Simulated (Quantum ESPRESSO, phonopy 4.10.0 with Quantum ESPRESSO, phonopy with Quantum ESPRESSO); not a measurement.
# WS2, 1 layer: phonons by finite displacements

How does WS2, 1 layer vibrate?

Program: Quantum ESPRESSO 7.5. Level of theory: DFT PBEsol+D3(BJ), plane waves, GBRV ultrasoft pseudopotentials (first level). Results are calculated unless marked as measured.

## (1) Set-up

The cell holds 3 atoms: 1 W and 2 S. Its edges and angles: a = 3.155 Å, b = 3.155 Å, c = 18.140 Å, α = 90.0°, β = 90.0°, γ = 120.0°. Vacuum lies along c.

## (2) Relaxing the cell, Quantum ESPRESSO PBEsol+D3(BJ)

A level has its own equilibrium cell, which is sought here; levels that aren't relaxed below take the first one's cell. Plane waves with GBRV ultrasoft potentials: the basis doesn't move with the atoms and converges with the cutoff.

File relax.py:

```python
import os
import numpy as np
from ase.io import read, write
from ase.calculators.espresso import Espresso, EspressoProfile
from ase.constraints import FixSymmetry
from ase.optimize import BFGS
from ase.filters import FrechetCellFilter

def calculator(label):
    return Espresso(profile=EspressoProfile(command='mpirun -n 8 pw.x -nk 8', pseudo_dir=os.path.abspath('pseudo')), directory=label,
                    pseudopotentials={'W': 'W.upf', 'S': 'S.upf'}, kpts=(9, 9, 1),
                    input_data=dict(ecutwfc=54.0, ecutrho=324.0, occupations='smearing', smearing='gaussian', degauss=0.002, conv_thr=1e-10,
                                    mixing_beta=0.7, electron_maxstep=200, tprnfor=True, tstress=True, vdw_corr='dft-d3', dftd3_version=4))

atoms = read('POSCAR')
atoms.set_constraint(FixSymmetry(atoms, symprec=1e-3))
atoms.calc = calculator('relax')
opt = BFGS(FrechetCellFilter(atoms, mask=[1, 1, 0, 0, 0, 1]), trajectory='relax.traj')
if not opt.run(fmax=0.002, steps=80):
    raise RuntimeError('relaxation not converged')
print('cell', atoms.cell.cellpar().round(4), 'volume per atom', round(atoms.get_volume() / len(atoms), 4))
```

File POSCAR:

```
W  S 
 1.0000000000000000
     1.5774999999999999   -2.7323101489399035    0.0000000000000000
     1.5774999999999999    2.7323101489399035    0.0000000000000000
     0.0000000000000000    0.0000000000000000   18.1400000000000006
 W   S  
   1   2
Direct
  0.3333333333333333  0.6666666666666666  0.5000000000000000
  0.6666666666666666  0.3333333333333334  0.5865490628445424
  0.6666666666666666  0.3333333333333334  0.4134509371554576
```

Launch:

```bash
> python relax.py
```

What it wrote:

```text
[clock times left out]
Step          Energy          fmax
BFGS:    0    -2820.712875        0.375166
BFGS:    1    -2820.716896        0.283506
BFGS:    2    -2820.721415        0.124961
BFGS:    3    -2820.721879        0.111762
BFGS:    4    -2820.722897        0.008095
BFGS:    5    -2820.722903        0.000751
cell [  3.1251   3.1251  18.14    90.      90.     120.    ] volume per atom 51.1409
```

It took 97 s on 8 MPI ranks of Arm Neoverse V1, shared host.

Step by step:

```csv
step,energy less that of the first step (eV),largest force (eV/Å),volume (Å³)
1,0.0000,0.1591,156.37
2,-0.0040,0.0714,155.82
3,-0.0085,0.1250,154.30
4,-0.0090,0.1118,154.09
5,-0.0100,0.0081,153.40
6,-0.0100,0.0007,153.42
```

```csv
cell as run,before,after,change
a (Å),3.155,3.125,-0.9 %
b (Å),3.155,3.125,-0.9 %
```

Final coordinates:

```xyz
3
Lattice="1.5625 -2.7064 0.0000 1.5625 2.7064 0.0000 0.0000 0.0000 18.1400" Properties=species:S:1:pos:R:3
W     1.5625    0.9021    9.0700
S     1.5625   -0.9021   10.6432
S     1.5625   -0.9021    7.4968
```

Worked out from the results:

```
area per atom : 2.819 Å²
```

The cutoff is raised for this step, since the stress converges more slowly than the forces and a low one would shrink the cell.

## (3) Displaced cells, Quantum ESPRESSO PBEsol+D3(BJ) (own cell)

Moving one atom of a 3×3×1 supercell by 0.02 Å and reading all forces gives a row of force constants; symmetry keeps the number of cells small.

File forces.py:

```python
import os
import numpy as np
from ase.io import read, write
from ase.calculators.espresso import Espresso, EspressoProfile
from glob import glob

def calculator(label):
    return Espresso(profile=EspressoProfile(command='mpirun -n 8 pw.x', pseudo_dir=os.path.abspath('pseudo')), directory=label,
                    pseudopotentials={'W': 'W.upf', 'S': 'S.upf'}, kpts=(3, 3, 1),
                    input_data=dict(ecutwfc=40.0, ecutrho=240.0, occupations='smearing', smearing='gaussian', degauss=0.002, conv_thr=1e-10,
                                    mixing_beta=0.7, electron_maxstep=200, tprnfor=True, tstress=False, vdw_corr='dft-d3', dftd3_version=4))

forces = []
for name in sorted(glob('POSCAR-*')):
    atoms = read(name, format='vasp')
    atoms.calc = calculator(name.replace('POSCAR', 'disp'))
    forces.append(atoms.get_forces())
    print(name, 'energy', round(atoms.get_potential_energy(), 6), 'eV  largest force', round(float(abs(forces[-1]).max()), 5), 'eV/A', flush=True)
np.save('forces.npy', np.array(forces))
```

File POSCAR:

```
W  S 
 1.0000000000000000
     1.5625394991821051   -2.7063978014166343    0.0000000000000000
     1.5625394991821056    2.7063978014166348    0.0000000000000000
     0.0000000000000000    0.0000000000000000   18.1400000000000006
 W   S  
   1   2
Direct
  0.3333333333333333  0.6666666666666666  0.5000000000000000
  0.6666666666666666  0.3333333333333333  0.5867238000000000
  0.6666666666666666  0.3333333333333333  0.4132762000000000
```

File displace.py:

```python
import phonopy
from phonopy.interface.calculator import read_crystal_structure, write_supercells_with_displacements

cell, info = read_crystal_structure('POSCAR', interface_mode='vasp')
ph = phonopy.Phonopy(cell, supercell_matrix=[3, 3, 1], primitive_matrix='P')
ph.generate_displacements(distance=0.02, is_diagonal=False)
write_supercells_with_displacements('vasp', ph.supercell, ph.supercells_with_displacements)
ph.save('phonopy_disp.yaml')
print(len(ph.supercells_with_displacements), 'displaced supercells of', len(ph.supercell), 'atoms')
```

Launch:

```bash
> python displace.py
> python forces.py
```

What it wrote:

```text
POSCAR-001 energy -25385.815832 eV  largest force 0.49622 eV/A
POSCAR-002 energy -25385.815324 eV  largest force 0.62113 eV/A
POSCAR-003 energy -25385.81894 eV  largest force 0.22325 eV/A
POSCAR-004 energy -25385.818347 eV  largest force 0.32034 eV/A
POSCAR-005 energy -25385.818114 eV  largest force 0.34103 eV/A
```

It took 24 min on 8 MPI ranks; 3.2 h of CPU time.

The largest force components lie between 0.22 and 0.62 eV/Å. The forces are taken at 40 Ry, well under the cutoff of the relaxation, so they carry a larger basis error.

## (4) From forces to phonons, Quantum ESPRESSO PBEsol+D3(BJ) (own cell)

Forces over shifts give the constants, symmetry fills in the rest, and the drift of the forces is removed so that the acoustic modes vanish at Γ. Only wavevectors that fit the supercell are exact.

File phonons.py:

```python
import numpy as np
import phonopy

ph = phonopy.load('phonopy_disp.yaml', produce_fc=False, is_nac=False)
f = np.load('forces.npy')
ph.forces = f - f.mean(axis=1, keepdims=True)
ph.produce_force_constants()
ph.symmetrize_force_constants()
ph.run_mesh([3, 3, 1], is_gamma_center=True)
for q, w, x in zip(ph.mesh.qpoints, ph.mesh.weights, ph.mesh.frequencies):
    print('q', np.round(q, 4), 'weight', w, 'THz', np.round(x, 3))
ph.run_mesh([15, 15, 1], is_gamma_center=True)
ph.run_thermal_properties(temperatures=[100, 300], cutoff_frequency=0.05)
for t, F, S, C in zip(*ph.thermal_properties.thermal_properties):
    print(f'T {t:.0f} K  F {F:.3f} kJ/mol  S {S:.3f} J/K/mol  Cv {C:.3f} J/K/mol')
```

Launch:

```bash
> python phonons.py
```

What it wrote:

```text
q [0. 0. 0.] weight 1 THz [-0.     0.     0.     8.941  8.941 10.776 10.776 12.566 13.278]
q [0.3333 0.     0.    ] weight 6 THz [ 3.31   3.55   5.038  9.577 10.495 10.58  10.897 11.447 12.341]
q [0.3333 0.3333 0.    ] weight 2 THz [ 4.372  4.469  5.588 10.272 10.618 10.706 10.902 11.031 11.873]
T 100 K  F 14.712 kJ/mol  S 16.741 J/K/mol  Cv 26.266 J/K/mol
T 300 K  F 6.057 kJ/mol  S 67.466 J/K/mol  Cv 62.946 J/K/mol
```

Worked out from the results:

```yaml
share_of_modes_beyond_3i_cm_minus1_on_the_dense_interpolated_mesh: 0
mean_frequency: 284.8 cm⁻¹
lowest_frequency_on_the_path: 0 cm⁻¹
highest_optical_zone_centre_mode_no_lo_to_term: 442.9 cm⁻¹
lowest_optical_zone_centre_mode: 298.2 cm⁻¹
lowest_mode_on_the_q_mesh_acoustic_ones_at_the_zone_centre_apart: 110.4 cm⁻¹
zero_point_energy_per_atom: 52.94 meV
heat_capacity_at_300_k: 21.02 J/(mol atoms K)
vibrational_entropy_at_300_k: 22.65 J/(mol atoms K)
```

No LO-TO term; unit eigenvectors of the mass-weighted matrix. Modes at Γ, with each element's share of the kinetic energy:

```csv
mode,frequency (cm⁻¹),W %,S %
1,0.0,74,26
2,0.0,74,26
3,0.0,74,26
4,298.2,0,100
5,298.2,0,100
6,359.4,26,74
7,359.4,26,74
8,419.1,0,100
9,442.9,26,74
```

Displacements in mode 5 (298.2 cm⁻¹), the largest set to 1:
```
W1   0.00  0.00  0.00
S2   1.00  0.50  0.00
S3  -1.00 -0.50  0.00
```

Displacements in mode 9 (442.9 cm⁻¹), the largest set to 1:
```
W1   0.00  0.00 -0.35
S2   0.00  0.00  1.00
S3   0.00  0.00  1.00
```

Frequencies (cm⁻¹) at each irreducible wavevector; negative means imaginary. Frequencies by wavevector:

```csv
q (fractions),star,mode 1,mode 2,mode 3,mode 4,mode 5,mode 6,mode 7,mode 8,mode 9
0 0 0,1,0,0,0,298.2,298.2,359.4,359.4,419.1,442.9
0.3333 0 0,6,110.4,118.4,168.1,319.4,350.1,352.9,363.5,381.8,411.6
0.3333 0.3333 0,2,145.8,149.1,186.4,342.6,354.2,357.1,363.6,367.9,396.1
```

Phonopy, no LO-TO term. The phonon branches at the labelled points (cm⁻¹):

```csv
point,branch 1,branch 2,branch 3,branch 4,branch 5,branch 6,branch 7,branch 8,branch 9
Γ,0,0,0,298,298,359,359,419,443
halfway,79,97,145,312,338,354,359,402,416
M,136,143,181,327,346,350,372,375,406
halfway,145,145,180,339,347,351,370,372,401
K,146,149,186,343,354,357,364,368,396
halfway,93,113,154,319,344,355,358,392,413
Γ,0,0,0,298,298,359,359,419,443
```

The phonon branches as a text plot (rows in cm⁻¹):

```
    434 |******                                           *******
    415 |**********************                   ***************
    397 |         ****         *******************  ****
    378 |             ****************          ****
    360 |********************      ******************************
    341 |         ********************************  ****
    323 |      ***  *************                 ****  ****
    304 |***********                                  ***********
    286 |
    268 |
    249 |
    231 |
    212 |
    194 |                              *****
    175 |             *****************     ******
    157 |           **                 *****      ****
    138 |         **     *************************    **
    120 |        *    ***                       ******  **
    101 |      ** ******                          ******  **
     83 |    **  ***                                  ****
     65 |   *  ***                                      ******
     46 |    ****                                         ****
     28 | *****                                             ****
      9 |***                                                  ***
         Γ                   M           K                      Γ
```

The phonon density of states has structure finer than the step of the table below, so its rows give means over 10 cm⁻¹, whole bins alone (the curve runs from -10 to 466 cm⁻¹). Peaks (cm⁻¹: height): S 352.4: 0.137, 406.3: 0.0475; W 142.7: 0.0517, 178.7: 0.0351, 355.4: 0.0190.

Phonopy on the run's constants, 21x21x1 mesh, Gaussian sigma 3.4 cm-1. Table of phonon density of states by wavenumber; means over each step; values in 1/cm⁻¹/cell:

```csv
wavenumber (cm⁻¹),S,W
0,1.7e-4,4.9e-4
10,4.0e-4,0.00112
20,8.9e-4,0.00248
30,0.00125,0.00342
40,0.00136,0.00369
50,0.00168,0.00454
60,0.00212,0.00578
70,0.00219,0.00600
80,0.00274,0.00765
90,0.00302,0.00865
100,0.00346,0.0102
110,0.00434,0.0135
120,0.00492,0.0161
130,0.00733,0.0262
140,0.0104,0.0437
150,0.00482,0.0244
160,0.00158,0.00922
170,0.00334,0.0193
180,0.00511,0.0277
190,7.7e-4,0.00367
200,3.4e-6,1.7e-5
210,0,0
220,0,0
230,0,0
240,0,0
250,0,0
260,0,0
270,0,0
280,7.5e-7,0
290,7.6e-4,0
300,0.0124,2.5e-5
310,0.0214,1.2e-4
320,0.0285,2.8e-4
330,0.0333,5.4e-4
340,0.0367,0.00217
350,0.108,0.0144
360,0.0896,0.0124
370,0.0681,0.00980
380,0.0198,0.00474
390,0.00942,0.00229
400,0.0314,0.00472
410,0.0454,0.00554
420,0.0260,0.00256
430,0.00458,0.00131
440,0.00264,9.0e-4
450,2.3e-4,7.9e-5
460,0,0
```

Harmonic thermodynamic functions per atom, summed by phonopy over a mesh off the zone centre; melting is ignored. Thermodynamic functions:

```csv
T (K),F_vib (meV/atom),S (J/mol-atom/K),C_V (J/mol-atom/K)
0,52.94,0,0
50,52.63,1.761,3.298
100,50.74,5.697,8.792
200,40.1,14.8,17.41
300,20.55,22.65,21.02
400,-6.3,28.94,22.6
500,-39.03,34.08,23.4
600,-76.64,38.38,23.85
700,-118.4,42.09,24.14
800,-163.7,45.32,24.32
900,-212.2,48.19,24.45
1000,-263.5,50.77,24.54
```

The lowest mode on the 3×3×1 mesh, acoustic ones at Γ apart, lies at 110 cm⁻¹.

## (5) Relaxing the cell, Quantum ESPRESSO PBEsol+D2

A level has its own equilibrium cell, which is sought here; levels that aren't relaxed below take the first one's cell. Plane waves with GBRV ultrasoft potentials: the basis doesn't move with the atoms and converges with the cutoff.

The potential files stay those of the level before.

This step: DFT PBEsol+D2, plane waves, GBRV ultrasoft pseudopotentials (Quantum ESPRESSO 7.5).

Changes to relax.py since step 2:

```diff
@@ -12,3 +12,3 @@
                     input_data=dict(ecutwfc=54.0, ecutrho=324.0, occupations='smearing', smearing='gaussian', degauss=0.002, conv_thr=1e-10,
-                                    mixing_beta=0.7, electron_maxstep=200, tprnfor=True, tstress=True, vdw_corr='dft-d3', dftd3_version=4))
+                                    mixing_beta=0.7, electron_maxstep=200, tprnfor=True, tstress=True, vdw_corr='grimme-d2'))
```

POSCAR is that of step 3.

Launch:

```bash
> python relax.py
```

What it wrote:

```text
[clock times left out]
Step          Energy          fmax
BFGS:    0    -2820.837027        0.144482
BFGS:    1    -2820.837610        0.120701
BFGS:    2    -2820.839385        0.061424
BFGS:    3    -2820.839502        0.044794
BFGS:    4    -2820.839609        0.003275
BFGS:    5    -2820.839609        0.000475
cell [  3.1416   3.1416  18.14    90.      90.     120.    ] volume per atom 51.6841
```

Run time: 1.7 min. Hardware: 8 MPI ranks.

The steps of the relaxation:

```csv
step,energy less that of the first step (eV),largest force (eV/Å),volume (Å³)
1,0.0000,0.0246,153.42
2,-0.0006,0.0337,153.63
3,-0.0024,0.0614,154.89
4,-0.0025,0.0448,154.99
5,-0.0026,0.0029,155.07
6,-0.0026,0.0001,155.05
```

```csv
cell as run,before,after,change
a (Å),3.125,3.142,+0.5 %
b (Å),3.125,3.142,+0.5 %
```

Final coordinates:

```
CELL_PARAMETERS angstrom
1.57081 -2.72073 0.00000
1.57081 2.72073 0.00000
0.00000 0.00000 18.14000
ATOMIC_POSITIONS crystal
W 0.33333 0.66667 0.50000
S 0.66667 0.33333 0.58632
S 0.66667 0.33333 0.41368
```

Numbers from this step:

```
area per atom : 2.849 Å²
```

The cutoff is raised for this step, since the stress converges more slowly than the forces and a low one would shrink the cell.

## (6) Forces on displaced supercells, Quantum ESPRESSO PBEsol+D2 (own cell)

Changes to forces.py since step 3:

```diff
@@ -10,3 +10,3 @@
                     input_data=dict(ecutwfc=40.0, ecutrho=240.0, occupations='smearing', smearing='gaussian', degauss=0.002, conv_thr=1e-10,
-                                    mixing_beta=0.7, electron_maxstep=200, tprnfor=True, tstress=False, vdw_corr='dft-d3', dftd3_version=4))
+                                    mixing_beta=0.7, electron_maxstep=200, tprnfor=True, tstress=False, vdw_corr='grimme-d2'))
```

File POSCAR:

```
W  S 
 1.0000000000000000
     1.5708147087537665   -2.7207308848380323    0.0000000000000000
     1.5708147087537663    2.7207308848380323    0.0000000000000000
     0.0000000000000000    0.0000000000000000   18.1400000000000006
 W   S  
   1   2
Direct
  0.3333333333333333  0.6666666666666666  0.5000000000000000
  0.6666666666666667  0.3333333333333333  0.5863233000000000
  0.6666666666666667  0.3333333333333333  0.4136767000000000
```

displace.py is that of step 3.

Launch:

```bash
> python displace.py
> python forces.py
```

What it wrote:

```text
POSCAR-001 energy -25386.863756 eV  largest force 0.45291 eV/A
POSCAR-002 energy -25386.862904 eV  largest force 0.60585 eV/A
POSCAR-003 energy -25386.866436 eV  largest force 0.21702 eV/A
POSCAR-004 energy -25386.865793 eV  largest force 0.317 eV/A
POSCAR-005 energy -25386.865609 eV  largest force 0.33499 eV/A
```

Run time: 25 min. Hardware: 8 MPI ranks; 3.3 h of CPU time.

The largest force components lie between 0.22 and 0.61 eV/Å. The forces are taken at 40 Ry, well under the cutoff of the relaxation, so they carry a larger basis error.

## (7) Force constants by phonopy, Quantum ESPRESSO PBEsol+D2 (own cell)

phonons.py is that of step 4.

Launch:

```bash
> python phonons.py
```

What it wrote:

```text
q [0. 0. 0.] weight 1 THz [-0.    -0.     0.     8.872  8.872 10.706 10.706 12.516 13.223]
q [0.3333 0.     0.    ] weight 6 THz [ 3.192  3.287  4.63   9.454 10.364 10.423 10.755 11.345 12.252]
q [0.3333 0.3333 0.    ] weight 2 THz [ 3.909  4.305  5.207 10.144 10.461 10.541 10.735 10.833 11.798]
T 100 K  F 14.347 kJ/mol  S 18.105 J/K/mol  Cv 27.225 J/K/mol
T 300 K  F 5.322 kJ/mol  S 69.550 J/K/mol  Cv 63.264 J/K/mol
```

Worked out from the results:

```
mean frequency                                                     : 279.1 cm⁻¹
highest optical zone-centre mode (no LO-TO term)                   : 441.1 cm⁻¹
lowest optical zone-centre mode                                    : 295.9 cm⁻¹
lowest mode on the q mesh (acoustic ones at the zone centre apart) : 106.5 cm⁻¹
zero-point energy per atom                                         : 51.9 meV
heat capacity at 300 K                                             : 21.12 J/(mol atoms K)
vibrational entropy at 300 K                                       : 23.34 J/(mol atoms K)
```

No LO-TO term; unit eigenvectors of the mass-weighted matrix. Modes at Γ, with each element's share of the kinetic energy:

```csv
mode,frequency (cm⁻¹),W %,S %
1,0.0,74,26
2,0.0,74,26
3,0.0,74,26
4,295.9,0,100
5,295.9,0,100
6,357.1,26,74
7,357.1,26,74
8,417.5,0,100
9,441.1,26,74
```

Frequencies (cm⁻¹) at each irreducible wavevector; negative means imaginary. Frequencies by wavevector:

```csv
q (fractions),star,mode 1,mode 2,mode 3,mode 4,mode 5,mode 6,mode 7,mode 8,mode 9
0 0 0,1,0,0,0,295.9,295.9,357.1,357.1,417.5,441.1
0.3333 0 0,6,106.5,109.6,154.4,315.4,345.7,347.7,358.7,378.4,408.7
0.3333 0.3333 0,2,130.4,143.6,173.7,338.4,348.9,351.6,358.1,361.3,393.5
```

Phonopy, no LO-TO term. Phonon branches along the path, in cm⁻¹:

```csv
point,branch 1,branch 2,branch 3,branch 4,branch 5,branch 6,branch 7,branch 8,branch 9
Γ,0,0,0,296,296,357,357,418,441
halfway,76,89,134,308,333,350,355,400,413
M,127,138,165,323,341,345,366,370,403
halfway,133,140,166,334,343,345,364,366,398
K,130,144,174,338,349,352,358,361,394
halfway,89,104,142,315,339,351,354,389,410
Γ,0,0,0,296,296,357,357,418,441
```

The phonon branches as a text plot (rows in cm⁻¹):

```
    432 |******                                           *******
    414 |******************                       ***************
    395 |         ****     ***********************  ****
    377 |             ************                **
    358 |********************************************************
    340 |         ************************************
    322 |      ***    ************              **********
    303 |*************                                ***********
    285 |
    266 |
    248 |
    230 |
    211 |
    193 |
    175 |                          ***********
    156 |             *************           ******
    138 |         ****   ***********************    ****
    119 |        *      ********                ****    **
    101 |      **   ****                          ****
     83 |    **  *****                              ****  **
     64 |      ***                                    ********
     46 |   *****                                       **  **
     28 | *****                                           ******
      9 |***                                                  ***
         Γ                   M           K                      Γ
```

(Continued in part 2 of 2.)

[Host names and launcher messages were left out of these logs when they were recorded.]

[Logs are printed without paths, hosts, clocks, repeated set-up lines and the standing remarks that a program may print on its own settings, such as how far it seeks lower states.]

[Hosts, paths, dates, database ids (printed as entryN), source tags and the programs' standing remarks are cut or masked in the printed files.]
